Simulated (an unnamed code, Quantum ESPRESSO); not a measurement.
# 2H-WSTe, 1 layer: biaxial strain by an ASE script, part 2 of 2

How do the band edges of 2H-WSTe, 1 layer move against the vacuum when the sheet is stretched?

Quantum ESPRESSO 7.5; plane-wave DFT, PBE, GBRV ultrasoft pseudopotentials; geometry by the unnamed code with PAW datasets.

So far: Set-up; Geometry from the unnamed code.

## Step 3: The script

Under ESM bc1 levels count from the vacuum, or from the mean of the two vacuum levels where the sheet has a dipole, so band edges at unlike strains can be compared.

Level of this step: plane-wave DFT, PBE, GBRV ultrasoft pseudopotentials (Quantum ESPRESSO 7.5).

File run.py:

```python
import json
import numpy as np
from ase import Atoms
from ase.calculators.espresso import Espresso, EspressoProfile

profile = EspressoProfile(command='mpirun -n 2 pw.x -nk 2', pseudo_dir='../pseudo')
pseudopotentials = {'S': 's_pbe_v1.4.uspp.F.UPF', 'Te': 'te_pbe_v1.uspp.F.UPF', 'W': 'w_pbe_v1.2.uspp.F.UPF'}
system = {'ecutwfc': 40, 'ecutrho': 200, 'occupations': 'smearing', 'smearing': 'fd', 'degauss': 0.002}


def calculator(name, kpts, **extra):
    data = dict(control=dict(tprnfor=True, verbosity='high', disk_io='none'),
                system=system | extra,
                electrons=dict(conv_thr=1e-09, mixing_beta=0.4, mixing_mode='plain',
                               electron_maxstep=100))
    return Espresso(profile=profile, directory=name, pseudopotentials=pseudopotentials, kpts=kpts, input_data=data)


def centre(atoms):
    z = atoms.positions[:, 2]
    atoms.positions[:, 2] -= (z.max() + z.min()) / 2  # ESM wants the slab about z = 0
    return atoms

sheet = Atoms(
    ['Te', 'W', 'S'],
    scaled_positions=[
        [0.3333333333, 0.6666666667, 0.4097887272],
        [0.0000000000, 0.0000000000, 0.5119413336],
        [0.3333333333, 0.6666666667, 0.5910575906]],
    cell=[
        [3.366468420783, 0.000000000000, 0.000000000000],
        [-1.683234210392, 2.915447173436, 0.000000000000],
        [0.000000000000, 0.000000000000, 18.713650191200]],
    pbc=True)

rows = []
for strain in [-0.03, -0.015, 0.0, 0.015, 0.03]:
    atoms = sheet.copy()
    atoms.set_cell(sheet.cell.array * [[1 + strain], [1 + strain], [1]], scale_atoms=True)
    atoms = centre(atoms)
    atoms.calc = calculator(f's{strain:+.3f}', (12, 12, 1), assume_isolated='esm', esm_bc='bc1', nbnd=17)
    energy = atoms.get_potential_energy()
    levels = np.array([atoms.calc.get_eigenvalues(kpt=i) for i in range(len(atoms.calc.get_ibz_k_points()))])
    top, bottom = levels[:, 12].max(), levels[:, 13].min()
    direct = (levels[:, 13] - levels[:, 12]).min()
    rows.append([strain, energy, top, bottom, direct])
    print(f'strain {strain:+.3f}: E = {energy:.5f} eV, valence top {top:.3f}, conduction bottom {bottom:.3f}, '
          f'gap {bottom - top:.3f}, least direct gap {direct:.3f} eV')

x, energy, top, bottom, direct = np.array(rows).T
area = np.linalg.norm(np.cross(*sheet.cell[:2]))
stiffness = np.polyfit(x, energy, 2)[0] / area * 16.0218  # C11 + C12, heights clamped
print(f'valence and conduction edges move by {np.polyfit(x, top, 1)[0]:.2f} and {np.polyfit(x, bottom, 1)[0]:.2f} eV per unit biaxial strain')
print(f'C11 + C12 with clamped heights: {stiffness:.1f} N/m')
json.dump(dict(rows=rows, stiffness=stiffness), open('result.json', 'w'))
```

The run is started by

```sh
> OMP_NUM_THREADS=1 python run.py
```

Output:

```text
strain -0.030: E = -2854.49246 eV, valence top -5.076, conduction bottom -3.621, gap 1.455, least direct gap 1.820 eV
strain -0.015: E = -2854.58538 eV, valence top -5.014, conduction bottom -3.658, gap 1.356, least direct gap 1.706 eV
strain +0.000: E = -2854.62109 eV, valence top -4.962, conduction bottom -3.747, gap 1.215, least direct gap 1.548 eV
strain +0.015: E = -2854.60564 eV, valence top -4.920, conduction bottom -3.902, gap 1.018, least direct gap 1.406 eV
strain +0.030: E = -2854.54474 eV, valence top -4.886, conduction bottom -4.045, gap 0.841, least direct gap 1.281 eV
valence and conduction edges move by 3.16 and -7.28 eV per unit biaxial strain
C11 + C12 with clamped heights: 185.9 N/m
```

The input that ASE wrote for the first run, and its log:

```
&CONTROL
   verbosity        = 'high'
   tprnfor          = .true.
   disk_io          = 'none'
   pseudo_dir       = '../pseudo'
/
&SYSTEM
   nbnd             = 17
   ecutwfc          = 40
   ecutrho          = 200
   occupations      = 'smearing'
   degauss          = 0.002
   smearing         = 'fd'
   assume_isolated  = 'esm'
   esm_bc           = 'bc1'
   ntyp             = 3
   nat              = 3
   ibrav            = 0
/
&ELECTRONS
   electron_maxstep = 100
   conv_thr         = 1e-09
   mixing_mode      = 'plain'
   mixing_beta      = 0.4
/
&IONS
/
&CELL
/
&FCP
/
&RISM
/
ATOMIC_SPECIES
Te 127.6 te_pbe_v1.uspp.F.UPF
W 183.84 w_pbe_v1.2.uspp.F.UPF
S 32.06 s_pbe_v1.4.uspp.F.UPF

K_POINTS automatic
12 12 1  0 0 0

CELL_PARAMETERS angstrom
3.26547436815951 0.00000000000000 0.00000000000000
-1.63273718408024 2.82798375823292 0.00000000000000
0.00000000000000 0.00000000000000 18.71365019120000

ATOMIC_POSITIONS angstrom
Te -0.0000000002 1.8853225056 -1.6961010501  
W 0.0000000000 0.0000000000 0.2155470922  
S -0.0000000002 1.8853225056 1.6961010501
```

```text
Program PWSCF v.7.5 starts
[citation notice left out]

     Parallel version (MPI & OpenMP), running on       2 processor cores
     Number of MPI processes:                 2
     Threads/MPI process:                     1

     MPI processes distributed on     1 nodes
[... 1 line left out ...]

Warning: card &CELL ignored
Warning: card &FCP ignored
Warning: card &RISM ignored

     Current dimensions of program PWSCF are:
     Max number of different atomic species (ntypx) = 10
     Max number of k-points (npk) =  40000
     Max angular momentum in pseudopotentials (lmaxx) =  4
     Message from routine setup:
     using ibrav=0 with symmetry is DISCOURAGED, use correct ibrav instead

     K-points division:     npool     =       2
     Subspace diagonalization in iterative solution of the eigenvalue problem:
     a serial algorithm will be used

     G-vector sticks info
     --------------------
     sticks:   dense  smooth     PW     G-vecs:    dense   smooth      PW
     Sum         517     421    121                55539    39971    6739

     Using Slab Decomposition

     bravais-lattice index     =            0
     lattice parameter (alat)  =       6.1709  a.u.
     unit-cell volume          =    1166.2141 (a.u.)^3
     number of atoms/cell      =            3
     number of atomic types    =            3
     number of electrons       =        26.00
     number of Kohn-Sham states=           17
     kinetic-energy cutoff     =      40.0000  Ry
     charge density cutoff     =     200.0000  Ry
     scf convergence threshold =      1.0E-09
     mixing beta               =       0.4000
     number of iterations used =            8  plain     mixing
     Exchange-correlation=  SLA  PW   PBX  PBC
                           (   1   4   3   4   0   0   0)

     Effective Screening Medium Method
     =================================
     Boundary Conditions: Vacuum-Slab-Vacuum
     total charge in unit cell        =   0.0000
     grid points for fit at edges     =        4

[... 10 lines left out ...]
     PseudoPot. # 1 for Te read from file:
     ../pseudo/te_pbe_v1.uspp.F.UPF
     Pseudo is Ultrasoft + core correction, Zval =  6.0
     Generated by new atomic code, or converted to UPF format
     Using radial grid of  891 points,  5 beta functions with:
                l(1) =   0
                l(2) =   0
                l(3) =   1
                l(4) =   1
                l(5) =   2
     Q(r) pseudized with  6 coefficients,  rinner =    1.800   1.800   1.800
                                                       1.800   1.800

     PseudoPot. # 2 for W  read from file:
     ../pseudo/w_pbe_v1.2.uspp.F.UPF
     Pseudo is Ultrasoft + core correction, Zval = 14.0
     Generated by new atomic code, or converted to UPF format
     Using radial grid of  923 points,  8 beta functions with:
                l(1) =   0
                l(2) =   0
[... 561 lines left out ...]

          k = 0.0000 0.0000 0.0000 (  4991 PWs)   bands (ev):

   -78.9623 -43.2693 -43.0789 -43.0789 -19.4745 -18.0953 -11.3854  -7.9731
    -7.8668  -7.8668  -5.7734  -5.7734  -5.0763  -2.0421  -2.0420  -0.8923
    -0.8922

     occupation numbers
     1.0000   1.0000   1.0000   1.0000   1.0000   1.0000   1.0000   1.0000
     1.0000   1.0000   1.0000   1.0000   1.0000   0.0000   0.0000   0.0000
     0.0000

[... 144 lines left out ...]

     the Fermi energy is    -4.3070 ev

!    total energy              =    -209.80134471 Ry
     estimated scf accuracy    <          1.7E-11 Ry
     smearing contrib. (-TS)   =      -0.00000000 Ry
     internal energy E=F+TS    =    -209.80134471 Ry

     The total energy is F=E-TS. E is the sum of the following terms:
     one-electron contribution =     678.45733490 Ry
     hartree contribution      =    -343.94483821 Ry
     xc contribution           =     -64.32988166 Ry
     ewald contribution        =    -479.98395974 Ry

     convergence has been achieved in  26 iterations

     negative rho (up, down):  6.915E-02 0.000E+00

     Forces acting on atoms (cartesian axes, Ry/au):

     atom    1 type  1   force =     0.00000000    0.00000000   -0.03539871
     atom    2 type  2   force =     0.00000000   -0.00000000    0.00704173
     atom    3 type  3   force =     0.00000000    0.00000000    0.02841008
     The non-local contrib.  to forces
     atom    1 type  1   force =     0.00000000    0.00000000   -0.01202082
     atom    2 type  2   force =    -0.00000000   -0.00000000   -0.12561220
     atom    3 type  3   force =     0.00000000    0.00000000   -0.28837902
     The ionic contribution  to forces
     atom    1 type  1   force =     0.00000000   -0.00000000  -44.49837378
     atom    2 type  2   force =    -0.00000000    0.00000000    1.81733443
     atom    3 type  3   force =     0.00000000   -0.00000000   42.68103935
     The local contribution  to forces
     atom    1 type  1   force =     0.00000000   -0.00000000   44.49256610
     atom    2 type  2   force =    -0.00000000    0.00000000   -1.67929985
     atom    3 type  3   force =     0.00000000   -0.00000000  -42.37911146
     The core correction contribution to forces
     atom    1 type  1   force =    -0.00000000    0.00000000   -0.01757671
     atom    2 type  2   force =     0.00000000   -0.00000000   -0.00540557
     atom    3 type  3   force =    -0.00000000    0.00000000    0.01485164
     The Hubbard contrib.    to forces
     atom    1 type  1   force =     0.00000000    0.00000000    0.00000000
     atom    2 type  2   force =     0.00000000    0.00000000    0.00000000
     atom    3 type  3   force =     0.00000000    0.00000000    0.00000000
     The SCF correction term to forces
     atom    1 type  1   force =    -0.00000000   -0.00000000    0.00000650
     atom    2 type  2   force =    -0.00000000    0.00000000    0.00002492
     atom    3 type  3   force =    -0.00000000   -0.00000000    0.00000957

     Total force =     0.045932     Total SCF correction =     0.000027
     Message from routine punch:
     Nothing written, as per user request (disk_io='none')

[... 1 line left out ...]

[... 1 line left out ...]

[... 1 line left out ...]

[... 3 lines left out ...]

[... 1 line left out ...]

[... 2 lines left out ...]

[... 1 line left out ...]

[... 1 line left out ...]

=------------------------------------------------------------------------------=
   JOB DONE.
=------------------------------------------------------------------------------=
```

Read from the output:

| Item | Value |
| --- | --- |
| biaxial stiffness | 185.9 N/m |

Band edge from the vacuum level against biaxial strain:

| biaxial strain (%) | valence top (eV) | conduction bottom (eV) |
| --- | --- | --- |
| -3.00 | -5.08 | -3.62 |
| -1.50 | -5.01 | -3.66 |
| 0.00 | -4.96 | -3.75 |
| 1.50 | -4.92 | -3.90 |
| 3.00 | -4.89 | -4.05 |

Gap against biaxial strain:

| biaxial strain (%) | on the mesh (eV) | least direct (eV) |
| --- | --- | --- |
| -3.00 | 1.45 | 1.82 |
| -1.50 | 1.36 | 1.71 |
| 0.00 | 1.21 | 1.55 |
| 1.50 | 1.02 | 1.41 |
| 3.00 | 0.841 | 1.28 |

Table of energy over the lowest by biaxial strain:

| biaxial strain (%) | energy over the lowest (meV) |
| --- | --- |
| -3.00 | 129 |
| -1.50 | 35.7 |
| 0.00 | 0 |
| 1.50 | 15.5 |
| 3.00 | 76.4 |

## Step 4: Running the series: PBE, SG15 norm-conserving

Level of this step: plane-wave DFT, PBE, SG15 norm-conserving pseudopotentials (Quantum ESPRESSO 7.5).

run.py, as its differences from the input of step 3:

```diff
@@ -6,4 +6,4 @@
 profile = EspressoProfile(command='mpirun -n 2 pw.x -nk 2', pseudo_dir='../pseudo')
-pseudopotentials = {'S': 's_pbe_v1.4.uspp.F.UPF', 'Te': 'te_pbe_v1.uspp.F.UPF', 'W': 'w_pbe_v1.2.uspp.F.UPF'}
-system = {'ecutwfc': 40, 'ecutrho': 200, 'occupations': 'smearing', 'smearing': 'fd', 'degauss': 0.002}
+pseudopotentials = {'S': 'S_ONCV_PBE-1.2.upf', 'Te': 'Te_ONCV_PBE-1.2.upf', 'W': 'W_ONCV_PBE-1.2.upf'}
+system = {'ecutwfc': 60, 'ecutrho': 240, 'occupations': 'smearing', 'smearing': 'fd', 'degauss': 0.002}
 
@@ -40,7 +40,7 @@
     atoms = centre(atoms)
-    atoms.calc = calculator(f's{strain:+.3f}', (12, 12, 1), assume_isolated='esm', esm_bc='bc1', nbnd=17)
+    atoms.calc = calculator(f's{strain:+.3f}', (12, 12, 1), assume_isolated='esm', esm_bc='bc1', nbnd=29)
     energy = atoms.get_potential_energy()
     levels = np.array([atoms.calc.get_eigenvalues(kpt=i) for i in range(len(atoms.calc.get_ibz_k_points()))])
-    top, bottom = levels[:, 12].max(), levels[:, 13].min()
-    direct = (levels[:, 13] - levels[:, 12]).min()
+    top, bottom = levels[:, 24].max(), levels[:, 25].min()
+    direct = (levels[:, 25] - levels[:, 24]).min()
     rows.append([strain, energy, top, bottom, direct])
```

The run is started by

```sh
> OMP_NUM_THREADS=1 python run.py
```

Output:

```text
strain -0.030: E = -10058.23371 eV, valence top -5.114, conduction bottom -3.635, gap 1.480, least direct gap 1.838 eV
strain -0.015: E = -10058.32188 eV, valence top -5.050, conduction bottom -3.669, gap 1.381, least direct gap 1.703 eV
strain +0.000: E = -10058.35333 eV, valence top -4.995, conduction bottom -3.786, gap 1.210, least direct gap 1.548 eV
strain +0.015: E = -10058.33449 eV, valence top -4.950, conduction bottom -3.937, gap 1.013, least direct gap 1.409 eV
strain +0.030: E = -10058.27103 eV, valence top -4.915, conduction bottom -4.078, gap 0.837, least direct gap 1.286 eV
valence and conduction edges move by 3.32 and -7.70 eV per unit biaxial strain
C11 + C12 with clamped heights: 183.2 N/m
```

Numbers from this step:

```
biaxial stiffness : 183.2 N/m
```

Table of band edge from the vacuum level by biaxial strain:

| biaxial strain (%) | valence top (eV) | conduction bottom (eV) |
| --- | --- | --- |
| -3.00 | -5.11 | -3.63 |
| -1.50 | -5.05 | -3.67 |
| 0.00 | -5.00 | -3.79 |
| 1.50 | -4.95 | -3.94 |
| 3.00 | -4.91 | -4.08 |

The gap by biaxial strain:

| biaxial strain (%) | on the mesh (eV) | least direct (eV) |
| --- | --- | --- |
| -3.00 | 1.48 | 1.84 |
| -1.50 | 1.38 | 1.70 |
| 0.00 | 1.21 | 1.55 |
| 1.50 | 1.01 | 1.41 |
| 3.00 | 0.837 | 1.29 |

The energy over the lowest by biaxial strain:

| biaxial strain (%) | energy over the lowest (meV) |
| --- | --- |
| -3.00 | 120 |
| -1.50 | 31.4 |
| 0.00 | 0 |
| 1.50 | 18.8 |
| 3.00 | 82.3 |

## Step 5: A check by hand

Under equal strain ε in the plane, E = A (C11 + C12) ε². From the points at ±1.5 %: d²E/dε² = (35.71 + 15.46 − 2 × 0.00) meV / 0.015² = 227 eV, and 227/(2 × 9.815 Å²) × 16.02 = 186 N/m.

## Step 6: What came out

```yaml
c11_c12_heights_clamped_pbe_gbrv_ultrasoft: 186 N/m
gap_on_the_mesh_at_zero_strain_pbe_gbrv_ultrasoft: 1.21 eV
valence_top_below_the_mean_of_the_two_vacuum_levels_at_zero_strain_pbe_gbrv_ultrasoft: 4.96 eV
shift_of_the_valence_top_per_unit_biaxial_strain_pbe_gbrv_ultrasoft: 3.2 eV
c11_c12_heights_clamped_pbe_sg15_norm_conserving: 183 N/m
gap_on_the_mesh_at_zero_strain_pbe_sg15_norm_conserving: 1.21 eV
valence_top_below_the_mean_of_the_two_vacuum_levels_at_zero_strain_pbe_sg15_norm_conserving: 5.00 eV
shift_of_the_valence_top_per_unit_biaxial_strain_pbe_sg15_norm_conserving: 3.3 eV
```

**Reading.** The sheet's biaxial stiffness comes to 186 N/m and its gap at zero strain to 1.21 eV (PBE, GBRV ultrasoft). From −3 % to +3 % the gap on the mesh goes from 1.45 to 0.84 eV; it is indirect at every strain. The conduction bottom bends along the series, so the script's straight-line slope describes it poorly. Heights are clamped under strain, which makes a sheet with several atomic planes too stiff. Semilocal gaps are too small. The sheet carries a dipole, so the two faces have unlike vacuum levels and the zero lies between them. Spin-orbit coupling is left out; depending on the atoms that carry the levels of interest, it can split and shift them by tenths of an eV to an eV or more.

[Logs are printed without paths, hosts, clocks, repeated set-up lines and the standing remarks that a program may print on its own settings, such as how far it seeks lower states.]

[Hosts, paths, dates, database ids (printed as entryN), source tags and the programs' standing remarks are cut or masked in the printed files.]

[Maps of the electrostatic potential energy from the unnamed code leave out the sawtooth potential of an applied field or a dipole correction, so their vacuum need not be flat; planar profiles and work functions include it.]
